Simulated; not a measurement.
```cif
data_agf
_symmetry_space_group_name_H-M 'P6_3/mmc'
_symmetry_Int_Tables_number 194
_cell_length_a 3.0381
_cell_length_b 3.0381
_cell_length_c 6.8620
_cell_angle_alpha 90.000
_cell_angle_beta 90.000
_cell_angle_gamma 120.000
_cell_volume 54.85
loop_
_atom_site_label
_atom_site_type_symbol
_atom_site_symmetry_multiplicity
_atom_site_Wyckoff_symbol
_atom_site_fract_x
_atom_site_fract_y
_atom_site_fract_z
_atom_site_occupancy
Ag1 Ag 2 a 0.00000 0.00000 0.00000 1
F1 F 2 c 0.33333 0.66667 0.25000 1
_calc_subject 'AgF (model cell, started as NiAs type): from the cell to its phonons'
_calc_method 'DFT PBEsol, scalar-relativistic, plane waves, PAW'
_calc_program 'unnamed code'
_calc_settings_of_one_run 'cutoff 420 eV, 15×15×6 k-mesh, 3×3×2 q-mesh, Methfessel-Paxton occupations, smearing width 0.2 eV'
_calc_cost '2 runs, 10 min in all on 4 threads of Intel Xeon 6975P-C (Granite Rapids), shared host (the runs of this entry)'
_calc_notes 'The structure was built from a prototype and need not be the compound’s stable phase. The program’s warnings: phonon interpolation lacks quadrupole term and vibrations at or below zero. With no gap, or one that is small against the smearing, the frequencies hang on the k mesh and the smearing, most of all near Kohn anomalies. A semilocal functional can close a gap that the real compound would have, so the metallic treatment may be an artefact of the level. The starting cell was built on a prototype and not taken from a measurement, so the phase need not exist. These are harmonic frequencies at zero temperature: anharmonic shifts, linewidths and thermal expansion are left out.'
_calc_space_group_within_0p01_a 'P6_3/mmc'
_calc_volume_per_atom '13.7 Å³'
_calc_electronic_character 'no gap on this mesh'
_calc_highest_optical_mode_at_the_zone_centre_no_lo_to_term '314 cm⁻¹'
_calc_lowest_optical_zone_centre_mode '-26.4 cm⁻¹'
_calc_lowest_mode_on_the_q_mesh_acoustic_modes_at_gamma_apart '-35.7 cm⁻¹'
_calc_highest_frequency_on_the_path_or_at_a_solved_wavevector '314 cm⁻¹'
_calc_imaginary_modes_on_the_3x3x2_q_mesh 'yes'
```

[Logs are printed without paths, hosts, clocks, repeated set-up lines and the standing remarks that a program may print on its own settings, such as how far it seeks lower states.]

[Hosts, paths, dates, database ids (printed as entryN), source tags and the programs' standing remarks are cut or masked in the printed files.]
